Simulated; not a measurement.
# CuS (F-43m): how robust is the cRPA U?

What does U in CuS (F-43m) depend on besides the window?

Main program and level: unnamed code; constrained RPA on LDA, plane waves, PAW.

### 1. Set-up

The structure is cubic, space group F-43m (No. 216). The conventional cell has a = 5.160 Å, b = 5.160 Å, c = 5.160 Å, α = 90.00°, β = 90.00°, γ = 90.00°. Nearest to Cu lie 4 S at 2.23 Å. Nearest to S lie 4 Cu at 2.23 Å. Farther neighbours and most contacts between anions are not listed.

Coordinates:

```cif
data_structure
_symmetry_space_group_name_H-M 'P 1'
_symmetry_Int_Tables_number 1
_cell_length_a 3.6487
_cell_length_b 3.6487
_cell_length_c 3.6487
_cell_angle_alpha 60.000
_cell_angle_beta 60.000
_cell_angle_gamma 60.000
_cell_volume 34.35
loop_
_atom_site_label
_atom_site_type_symbol
_atom_site_fract_x
_atom_site_fract_y
_atom_site_fract_z
_atom_site_occupancy
Cu1 Cu 0.25000 0.25000 0.25000 1
S2 S 0.00000 0.00000 0.00000 1
```

The cell and positions are those that the Materials Project relaxed with its own functionals (PBE, PBE+U or r2SCAN), kept fixed. The default PAW set here is soft_2. Its files were made with PBE.

### 2. Base: Cu d, bands v5 to v1, 6×6×6 mesh, medium accuracy

Constrained RPA screens the interaction with every transition except those inside the target bands, which a later many-body model would treat itself.

The input, input.yaml:

```yaml
crystal:
  lattice:
    - [-2.58003011, -2.58003011, 0.0]
    - [-2.58003011, 0.0, -2.58003011]
    - [0.0, -2.58003011, -2.58003011]
  atoms:
    - { symbol: Cu, position: [0.25, 0.25, 0.25] }
    - { symbol: S, position: [0.0, 0.0, 0.0] }
kpoints:
  mp_grid: { grid: [12, 12, 12] }
hamiltonian:
  xc: lda
scf:
  occupations: { method: gaussian, width: 0.08 }
  n_extra_bands: 19
  max_iter: 150
output:
  crpa:
    kmesh: [6, 6, 6]
    target_bands: [v5, v1]
    projections: [{ species: Cu, l: d, shell: 3 }]
  local_orbitals:
    kmesh: [6, 6, 6]
    orbitals: [{ species: Cu, l: d, shell: 3 }]
    window: { bands: [v5, v1] }
    seedname: lo
```

Command:

```sh
$ dft run input.yaml --threads 4 --pin off --max-ram 9216MiB --backend cpu --events-out ev --progress --plain --runs-dir out
```

Numbers of over 12 decimals in the logs are rounded to 6 here.

The program printed:

```text
scf.n_extra_bands = 19 over 13 filled bands (N_el = 25.0): the run solves 32 bands
Engine: dft, aarch64-unknown-linux-gnu
Pseudopotentials: kind: paw
Pseudopotential: Cu, paw, valence charge 19, recommended cutoff 420 eV (normal), Cu.paw
Pseudopotential: S, paw, valence charge 6, recommended cutoff 420 eV (normal), S.paw
Functional definition: SPW92
  exchange = slater_x
  correlation = pw_c
Crystal: 2 atoms, lattice volume = 34.348 Å³
Basis set: ecut = 420 eV, 645 PW (Γ)
Bands: 32, of which v1, the nominal top of the filled ones, is band 13 counted from 1 (12 counted from 0)
Symmetry: 24 space group operations
Space group: F-43m (ITA 216), of the structure as read, at distance tolerance 3.3e-5 Å
k-points: 72 of 1728 (time reversal used)
Non-local potential: Cu, projectors of the file, l = 0: 3, l = 1: 2, l = 2: 3, l = 3: 1
Non-local potential: S, projectors of the file, l = 0: 2, l = 1: 2, l = 2: 2
PAW form: soft (Blöchl's): semilocal exchange-correlation on the pseudo side does not see the compensation charge
PAW frozen core: Cu, regenerated for the run's functional, and the local potential with it (the file was generated under x = pbe(κ = 0.804, μ = 0.219515), c = pbe(β = 0.066725))
PAW frozen core: S, regenerated for the run's functional, and the local potential with it (the file was generated under x = pbe(κ = 0.804, μ = 0.219515), c = pbe(β = 0.066725))
PAW one-centre angular grid: Cu, 590 points (default); XC on 64 Gauss nodes
PAW one-centre angular grid: S, 110 points (default); XC on 64 Gauss nodes
Initial density: superposition of atomic densities (neutral atoms: chi_scale 0, normalization atom), corrected by the library's trained network
Initial wavefunctions: pseudopotential atomic-orbital guess
Functional: x = slater, c = lda
SCF iter   1: F=—  HF=-7425.697870 eV  |F-HF|=—  |Δ(HF+E_count)|=         —  Δρ=1.14e-2  dr2=2.24e-2  ethr=1.77e-3  ⟨swp⟩=5.0  Hψ=10549  notcnv=0  defer=545
preconditioner: auto → LDOS  [metal: Δε(μ)=0.027 eV  Ē_g=23.270 eV  σ=0.080 eV  W_gap=0.19  n_scr=14 (ndim 8)  ℏωp=26.1 eV  f_vac=0.049  D(μ)=1.47/eV (n_scr^D=14)  β→1.0]
SCF iter   2: F=—  HF=-7425.704596 eV  |F-HF|=—  |Δ(HF+E_count)|=   6.73e-3  Δρ=1.63e-2  dr2=4.70e-2  ethr=8.95e-5  ⟨swp⟩=2.0  Hψ=4241  notcnv=0  defer=942
SCF iter   3: F=—  HF=-7425.690151 eV  |F-HF|=—  |Δ(HF+E_count)|=   1.44e-2  Δρ=1.09e-3  dr2=2.32e-4  ethr=8.95e-5  ⟨swp⟩=2.0  Hψ=2653  notcnv=0  defer=942
SCF iter   4: F=—  HF=-7425.690077 eV  |F-HF|=—  |Δ(HF+E_count)|=   7.39e-5  Δρ=1.34e-4  dr2=4.03e-6  ethr=9.26e-7  ⟨swp⟩=2.2  Hψ=2229  notcnv=0  defer=895
SCF iter   5: F=—  HF=-7425.690077 eV  |F-HF|=—  |Δ(HF+E_count)|=   2.02e-7  Δρ=1.22e-4  dr2=3.55e-6  ethr=1.61e-8  ⟨swp⟩=1.0  Hψ=1361  notcnv=0  defer=895
[...]
cRPA screening: q 18/216 (q-point 4)
cRPA screening: q 22/216 (q-point 8)
cRPA screening: q 28/216 (q-point 9)
cRPA screening: q 52/216 (q-point 10)
cRPA screening: q 76/216 (q-point 11)
cRPA screening: q 100/216 (q-point 12)
cRPA screening: q 112/216 (q-point 15)
cRPA screening: q 118/216 (q-point 16)
cRPA screening: q 142/216 (q-point 17)
cRPA screening: q 154/216 (q-point 22)
cRPA screening: q 157/216 (q-point 52)
cRPA screening: q 181/216 (q-point 53)
cRPA screening: q 205/216 (q-point 59)
SCF converged after 7 iterations
Free energy (F): -7425.690076 eV
Harris-Foulkes:  -7425.690076 eV  (|F-HF|=2.44e-10)
Internal energy: -7425.685330 eV  (E = F + TS)
E sigma→0 (E₀):  -7425.687703 eV
Entropy (-TS):   -0.004747 eV (-2.373 meV/atom)
Fermi energy:    8.198195 eV
--- Per-component energies (eV) ---
  E_band       = -505.924838
  E_kinetic    = 406.085687
  E_local      = -5551.604419  (includes V_loc(G=0)·N_el)
  E_nonlocal   = 421.993917
  E_hartree    = 2436.837967
  E_xc         = -184.942725
  E_vxc        = -202.782472  (∫ρ·V_xc dr)
  E_paw        = -2159.832390  (= ΣΔE_a)
  E_vpaw       = -453.291854  (= ΣTr[D̂ρ^β])
  E_aug_tail   = 0.000225  (compensation charges beyond the density's cutoff)
  E_ewald      = -2794.826449
  E_core_change = 0.602858  (= ΣΔE_core)
  E_smearing   = -0.004747  (= −TS)
  E_closure    = 0.000000  (closes the sum)
  Σ components = -7425.690076   (vs F -7425.690076, Δ=0.00e0)
--- Band table (eV; the first three rows and the last of 72) ---
  k-point 0: bands = [... 9 lower, 5.5001, 9.4894, 9.4894, 9.4894, 11.5357, 15.3059, 15.3059, 15.3059, ... 15 higher]
  k-point 1: bands = [... 9 lower, 5.4955, 8.9704, 9.4012, 9.4012, 11.9676, 15.2591, 15.4486, 15.4486, ... 15 higher]
  k-point 2: bands = [... 9 lower, 5.4881, 8.0121, 9.1733, 9.1733, 12.5829, 15.3661, 15.7721, 15.7721, ... 15 higher]
  k-point 71: bands = [... 9 lower, 5.6307, 5.7649, 6.0488, 6.9587, 14.5326, 15.7791, 16.8993, 17.0613, ... 15 higher]
--- cRPA (band scheme, projected local orbitals): target bands 9..13 (1-based), 5 Wannier function(s), 6×6×6 mesh, 26 bands' worth read of 31 solved, ecut_chi 136.0 eV, v(q+G=0) probe_charge, pair densities all_electron ---
  bands read: the sum over 26 bands ends inside a degenerate multiplet in 12 slots, whose members it reads at an even weight; the widest, k=0: bands 25 to 27 (counted from 1) at 2/3 each
  χ-basis size per q: N_G = 116..137
  window electrons = 9.0000, filled by tetrahedron_uncorrected; constrained ε̄⁻¹(q = 0, 0) head = 0.230789; min gauge Gram eig = 0.3021
  Kanamori averages over each shell's own Wannier functions (sites counted from 0, functions from 1):
    Site 0, 3D, 5 of 5 d orbitals (Wannier functions 1, 2, 3, 4, 5; wannier90's mr 1, 2, 3, 4, 5):
      screened: U = 4.5892 eV, U' = 3.6582 eV, J = 0.4548 eV
      screened d-shell averages: U_bar = F0 = 3.8444 eV, J_bar = 0.6410 eV
      screened, to within: U = 1.6e-2 eV, U' = 1.5e-2 eV, J = 6.8e-4 eV
      screened d-shell averages, to within: U_bar = 1.4e-2 eV, J_bar = 1.1e-3 eV
      bare: V = 17.9957 eV, V' = 16.6053 eV, J = 0.5846 eV
      bare d-shell averages: V_bar = F0 = 16.8834 eV, J_bar = 0.8627 eV
  Hermiticity witness max|P − P†| over intra, direct and exchange elements: 1.73e-14 eV (screened), 3.35e-18 eV (bare)
  Reality witness max|Im| over intra, direct and exchange elements: 3.22e-12 eV (screened), 4.99e-13 eV (bare)
```

It took 2.9 min on 4 threads of Arm Neoverse V1, shared host; peak memory 0.5 GiB; 11 min of CPU time.

This step gave:

```
U                                                 : 4.589 eV
U prime (inter-orbital)                           : 3.658 eV
J                                                 : 0.4548 eV
bare V                                            : 18.00 eV
bare J                                            : 0.5846 eV
stated bound on U                                 : 0.01522 eV
U over bare V                                     : 0.2550
electrons in the window                           : 9.000
head of the constrained inverse dielectric matrix : 0.2308
least eigenvalue of the projection's overlap      : 0.3021
target functions                                  : 5
bands in the sums                                 : 26
r.m.s. miss of the model bands                    : 0.01193 eV
width of the target bands                         : 4.237 eV
weight of the projected orbitals in the window    : 0.7132
```

On the Cu d shell, screening brings the on-site interaction from 18.0 eV down to U = 4.59 eV.

### 3. Changed: 4×4×4 mesh

input.yaml, the sections that differ from step 2:

```yaml
output:
  crpa:
    kmesh: [4, 4, 4]
    target_bands: [v5, v1]
    projections: [{ species: Cu, l: d, shell: 3 }]
# crystal, kpoints, hamiltonian, scf: as in step 2
```

The program printed:

```text
[...]
Crystal: 2 atoms, lattice volume = 34.348 Å³
Basis set: ecut = 420 eV, 645 PW (Γ)
Bands: 32, of which v1, the nominal top of the filled ones, is band 13 counted from 1 (12 counted from 0)
Symmetry: 24 space group operations
[...]
k-points: 72 of 1728 (time reversal used)
[...]
SCF iter   1: F=—  HF=-7425.697870 eV  |F-HF|=—  |Δ(HF+E_count)|=         —  Δρ=1.14e-2  dr2=2.24e-2  ethr=1.77e-3  ⟨swp⟩=5.0  Hψ=10549  notcnv=0  defer=545
[...]
SCF iter   7: F=-7425.690076 eV  HF=-7425.690076 eV  |F-HF|=2.44e-10  |Δ(HF+E_count)|=   1.43e-7  Δρ=2.13e-6  dr2=6.20e-10  ethr=4.00e-10  ⟨swp⟩=6.5  Hψ=11415  notcnv=0
SCF 1 converged in 7 iterations: F = -7425.690076 eV  dr2 = 6.20e-10
[...]
NSCF: frozen V_eff on 8 k-points
[...]
cRPA screening: q 1/64
cRPA screening: q 2/64
cRPA screening: q 10/64 (q-point 3)
cRPA screening: q 14/64 (q-point 6)
cRPA screening: q 20/64 (q-point 7)
cRPA screening: q 44/64 (q-point 8)
cRPA screening: q 56/64 (q-point 11)
cRPA screening: q 59/64 (q-point 28)
SCF converged after 7 iterations
Free energy (F): -7425.690076 eV
[...]
Internal energy: -7425.685330 eV  (E = F + TS)
E sigma→0 (E₀):  -7425.687703 eV
Entropy (-TS):   -0.004747 eV (-2.373 meV/atom)
Fermi energy:    8.198195 eV
[...]
--- Band table (eV; the first three rows and the last of 72) ---
  k-point 0: bands = [... 9 lower, 5.5001, 9.4894, 9.4894, 9.4894, 11.5357, 15.3059, 15.3059, 15.3059, ... 15 higher]
  k-point 1: bands = [... 9 lower, 5.4955, 8.9704, 9.4012, 9.4012, 11.9676, 15.2591, 15.4486, 15.4486, ... 15 higher]
  k-point 2: bands = [... 9 lower, 5.4881, 8.0121, 9.1733, 9.1733, 12.5829, 15.3661, 15.7721, 15.7721, ... 15 higher]
  k-point 71: bands = [... 9 lower, 5.6307, 5.7649, 6.0488, 6.9587, 14.5326, 15.7791, 16.8993, 17.0613, ... 15 higher]
[...]
χ-basis size per q: N_G = 116..137
[...]
screened: U = 4.5566 eV, U' = 3.6278 eV, J = 0.4551 eV
      screened d-shell averages: U_bar = F0 = 3.8136 eV, J_bar = 0.6409 eV
      screened, to within: U = 1.5e-2 eV, U' = 1.5e-2 eV, J = 6.8e-4 eV
      screened d-shell averages, to within: U_bar = 1.4e-2 eV, J_bar = 1.1e-3 eV
      bare: V = 18.0577 eV, V' = 16.6728 eV, J = 0.5848 eV
      bare d-shell averages: V_bar = F0 = 16.9498 eV, J_bar = 0.8618 eV
[...]
```

Run time: 28 s. Hardware: 4 threads; peak memory 0.42 GiB.

Numbers from this step:

```
U                                                 : 4.557 eV
U prime (inter-orbital)                           : 3.628 eV
J                                                 : 0.4551 eV
bare V                                            : 18.06 eV
bare J                                            : 0.5848 eV
stated bound on U                                 : 0.01465 eV
U over bare V                                     : 0.2523
electrons in the window                           : 9.000
head of the constrained inverse dielectric matrix : 0.2151
least eigenvalue of the projection's overlap      : 0.3021
target functions                                  : 5
bands in the sums                                 : 26
width of the target bands                         : 4.237 eV
weight of the projected orbitals in the window    : 0.7132
```

On the Cu d shell, screening brings the on-site interaction from 18.1 eV down to U = 4.56 eV.

### 4. Changed: 8×8×8 mesh

Edit input.yaml of step 3 so:

```diff
@@ -18,3 +18,3 @@
   crpa:
-    kmesh: [4, 4, 4]
+    kmesh: [8, 8, 8]
     target_bands: [v5, v1]
```

The program printed:

```text
[...]
Crystal: 2 atoms, lattice volume = 34.348 Å³
Basis set: ecut = 420 eV, 645 PW (Γ)
Bands: 32, of which v1, the nominal top of the filled ones, is band 13 counted from 1 (12 counted from 0)
Symmetry: 24 space group operations
[...]
k-points: 72 of 1728 (time reversal used)
[...]
χ-basis size per q: N_G = 116..137
[...]
screened: U = 4.6041 eV, U' = 3.6725 eV, J = 0.4550 eV
      screened d-shell averages: U_bar = F0 = 3.8588 eV, J_bar = 0.6413 eV
      screened, to within: U = 1.6e-2 eV, U' = 1.6e-2 eV, J = 6.8e-4 eV
      screened d-shell averages, to within: U_bar = 1.5e-2 eV, J_bar = 1.1e-3 eV
      bare: V = 17.9830 eV, V' = 16.5923 eV, J = 0.5847 eV
      bare d-shell averages: V_bar = F0 = 16.8705 eV, J_bar = 0.8629 eV
[...]
[key lines of the parts left out:]
SCF converged after 7 iterations
Free energy (F): -7425.690076 eV
Fermi energy:    8.198195 eV
```

The job ended after 13 min (4 threads; peak memory 0.65 GiB; 50 min of CPU time).

Numbers from this step:

| Item | Value |
| --- | --- |
| U | 4.604 eV |
| U prime (inter-orbital) | 3.672 eV |
| J | 0.4550 eV |
| bare V | 17.98 eV |
| bare J | 0.5847 eV |
| stated bound on U | 0.01561 eV |
| U over bare V | 0.2560 |
| electrons in the window | 9.000 |
| head of the constrained inverse dielectric matrix | 0.2328 |
| least eigenvalue of the projection's overlap | 0.3021 |
| target functions | 5 |
| bands in the sums | 26 |
| width of the target bands | 4.237 eV |
| weight of the projected orbitals in the window | 0.7132 |

On the Cu d shell, screening brings the on-site interaction from 18.0 eV down to U = 4.60 eV.

### 5. Changed: 2×2×2 mesh

Edit input.yaml of step 4 so:

```diff
@@ -18,3 +18,3 @@
   crpa:
-    kmesh: [8, 8, 8]
+    kmesh: [2, 2, 2]
     target_bands: [v5, v1]
```

The program printed:

```text
[...]
Crystal: 2 atoms, lattice volume = 34.348 Å³
Basis set: ecut = 420 eV, 645 PW (Γ)
Bands: 32, of which v1, the nominal top of the filled ones, is band 13 counted from 1 (12 counted from 0)
Symmetry: 24 space group operations
[...]
k-points: 72 of 1728 (time reversal used)
[...]
χ-basis size per q: N_G = 116..137
[...]
screened: U = 3.8444 eV, U' = 2.9497 eV, J = 0.4413 eV
      screened d-shell averages: U_bar = F0 = 3.1286 eV, J_bar = 0.6202 eV
      screened, to within: U = 1.6e-2 eV, U' = 1.5e-2 eV, J = 1.1e-3 eV
      screened d-shell averages, to within: U_bar = 1.4e-2 eV, J_bar = 1.5e-3 eV
      bare: V = 18.1735 eV, V' = 16.7423 eV, J = 0.5742 eV
      bare d-shell averages: V_bar = F0 = 17.0286 eV, J_bar = 0.8604 eV
[...]
[key lines of the parts left out:]
SCF converged after 7 iterations
Free energy (F): -7425.690076 eV
Fermi energy:    8.198195 eV
```

It took 4.4 s on 4 threads; peak memory 0.4 GiB; 15 s of CPU time.

This step gave:

| Property | Result |
| --- | --- |
| U | 3.844 eV |
| U prime (inter-orbital) | 2.950 eV |
| J | 0.4413 eV |
| bare V | 18.17 eV |
| bare J | 0.5742 eV |
| stated bound on U | 0.01504 eV |
| U over bare V | 0.2115 |
| electrons in the window | 9 |
| head of the constrained inverse dielectric matrix | 0.1255 |
| least eigenvalue of the projection's overlap | 0.3021 |
| target functions | 5 |
| bands in the sums | 26 |
| width of the target bands | 4.237 eV |
| weight of the projected orbitals in the window | 0.7132 |

On the Cu d shell, screening brings the on-site interaction from 18.2 eV down to U = 3.84 eV.

### 6. Changed: accuracy high

Edit input.yaml of step 5 so:

```diff
@@ -18,4 +18,5 @@
   crpa:
-    kmesh: [2, 2, 2]
+    kmesh: [6, 6, 6]
     target_bands: [v5, v1]
     projections: [{ species: Cu, l: d, shell: 3 }]
+    accuracy: high
```

The program printed:

```text
[...]
Crystal: 2 atoms, lattice volume = 34.348 Å³
Basis set: ecut = 420 eV, 645 PW (Γ)
Bands: 32, of which v1, the nominal top of the filled ones, is band 13 counted from 1 (12 counted from 0)
Symmetry: 24 space group operations
[...]
k-points: 72 of 1728 (time reversal used)
[...]
χ-basis size per q: N_G = 116..137
[...]
screened: U = 4.5930 eV, U' = 3.6617 eV, J = 0.4549 eV
      screened d-shell averages: U_bar = F0 = 3.8480 eV, J_bar = 0.6412 eV
      screened, to within: U = 7.8e-4 eV, U' = 7.6e-4 eV, J = 6.7e-5 eV
      screened d-shell averages, to within: U_bar = 6.7e-4 eV, J_bar = 9.5e-5 eV
      bare: V = 17.9957 eV, V' = 16.6053 eV, J = 0.5846 eV
      bare d-shell averages: V_bar = F0 = 16.8834 eV, J_bar = 0.8627 eV
[...]
[key lines of the parts left out:]
SCF converged after 7 iterations
Free energy (F): -7425.690076 eV
Fermi energy:    8.198195 eV
```

It took 4.8 min on 4 threads; peak memory 0.57 GiB.

Numbers from this step:

| Quantity | Value |
| --- | --- |
| U | 4.593 eV |
| U prime (inter-orbital) | 3.662 eV |
| J | 0.4549 eV |
| bare V | 18.00 eV |
| bare J | 0.5846 eV |
| stated bound on U | 7.77e-4 eV |
| U over bare V | 0.2552 |
| electrons in the window | 9.000 |
| head of the constrained inverse dielectric matrix | 0.2308 |
| least eigenvalue of the projection's overlap | 0.3021 |
| target functions | 5 |
| bands in the sums | 26 |
| width of the target bands | 4.237 eV |
| weight of the projected orbitals in the window | 0.7132 |

On the Cu d shell, screening brings the on-site interaction from 18.0 eV down to U = 4.59 eV.

### 7. Changed: accuracy low

Edit input.yaml of step 6 so:

```diff
@@ -21,2 +21,2 @@
     projections: [{ species: Cu, l: d, shell: 3 }]
-    accuracy: high
+    accuracy: low
```

The program printed:

```text
[...]
Crystal: 2 atoms, lattice volume = 34.348 Å³
Basis set: ecut = 420 eV, 645 PW (Γ)
Bands: 32, of which v1, the nominal top of the filled ones, is band 13 counted from 1 (12 counted from 0)
Symmetry: 24 space group operations
[...]
k-points: 72 of 1728 (time reversal used)
[...]
χ-basis size per q: N_G = 116..137
[...]
screened: U = 4.5824 eV, U' = 3.6521 eV, J = 0.4544 eV
      screened d-shell averages: U_bar = F0 = 3.8382 eV, J_bar = 0.6405 eV
      screened, to within: U = 6.0e-2 eV, U' = 5.9e-2 eV, J = 5.8e-3 eV
      screened d-shell averages, to within: U_bar = 5.0e-2 eV, J_bar = 8.1e-3 eV
      bare: V = 17.9957 eV, V' = 16.6053 eV, J = 0.5846 eV
      bare d-shell averages: V_bar = F0 = 16.8834 eV, J_bar = 0.8627 eV
[...]
[key lines of the parts left out:]
SCF converged after 7 iterations
Free energy (F): -7425.690076 eV
Fermi energy:    8.198195 eV
```

It took 2.5 min on 4 threads; peak memory 0.47 GiB.

Numbers from this step:

```yaml
u: 4.582 eV
u_prime_inter_orbital: 3.652 eV
j: 0.4544 eV
bare_v: 18.00 eV
bare_j: 0.5846 eV
stated_bound_on_u: 0.05942 eV
u_over_bare_v: 0.2546
electrons_in_the_window: 9.000
head_of_the_constrained_inverse_dielectric_matrix: 0.2308
least_eigenvalue_of_the_projection_s_overlap: 0.3021
target_functions: 5
bands_in_the_sums: 26
width_of_the_target_bands: 4.237 eV
weight_of_the_projected_orbitals_in_the_window: 0.7132
```

On the Cu d shell, screening brings the on-site interaction from 18.0 eV down to U = 4.58 eV.

(Continued in part 2 of 2.)

[Paths, hosts, dates, memory and timing lines, banners, echoed tables and standing remarks are left out of the program output.]

[Logs are printed without paths, hosts, clocks, repeated set-up lines and the standing remarks that a program may print on its own settings, such as how far it seeks lower states.]

[Runs of the session that timed out or met a known fault of the program may be left out.]

[Hosts, paths, dates, database ids (printed as entryN), source tags and the programs' standing remarks are cut or masked in the printed files.]
